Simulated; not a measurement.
```xyz
5
Lattice="5.215 0.000 0.000 -2.607 4.516 0.000 0.000 0.000 5.239" Properties=species:S:1:pos:R:3 pbc="T T T" subject="KRbPdC2 (built on the sites of a database entry of Rb2PdC2): from the cell to its phonons" method="DFT PBEsol, scalar-relativistic, plane waves, PAW" program="unnamed code" settings_of_one_run="cutoff 420 eV, 6×6×4 k-mesh, 2×2×2 q-mesh, fixed occupations" cost="5 runs, 3.5 min in all on 8 threads of Arm Neoverse V2, shared host (the runs of this entry)" notes="The structure was built from a prototype and need not be the compound’s stable phase. The program’s warnings: phonon interpolation lacks quadrupole term and vibrations at or below zero. The program warns that the interpolation holds no quadrupole term, so branches close to Γ can be off in this crystal. The starting cell was built on a prototype and not taken from a measurement, so the phase need not exist. With the field response the log warns that the k mesh is coarse for the force constants too, so the frequencies may not be converged. In at least one run the field response is not settled by the k meshes in reach, so its dielectric tensor, Born charges and longitudinal modes are rough. These are harmonic frequencies at zero temperature: anharmonic shifts, linewidths and thermal expansion are left out." space_group_after_relaxation_within_0p01_a="P3m1" volume_per_atom="24.7 Å³" gap_on_the_k_mesh="1.44 eV" highest_optical_mode_at_the_zone_centre_no_lo_to_term="1843 cm⁻¹" top_of_the_zone_centre_spectrum_with_the_field="1843 cm⁻¹" lowest_optical_zone_centre_mode="43.0 cm⁻¹" mean_high_frequency_dielectric_constant="5.36" mean_static_dielectric_constant="11.4" largest_born_charge_third_of_the_trace="-1.56 e" lowest_mode_on_the_q_mesh_acoustic_modes_at_gamma_apart="28.8 cm⁻¹" highest_frequency_on_the_path_or_at_a_solved_wavevector="1843 cm⁻¹" imaginary_modes_on_the_2x2x2_q_mesh="none"
Rb    0.000    3.011    1.469
K     2.607    1.505    3.789
Pd    0.000    0.000   -0.010
C     0.000    0.000    1.980
C     0.000    0.000    3.250
```

[Logs are printed without paths, hosts, clocks, repeated set-up lines and the standing remarks that a program may print on its own settings, such as how far it seeks lower states.]

[Hosts, paths, dates, database ids (printed as entryN), source tags and the programs' standing remarks are cut or masked in the printed files.]
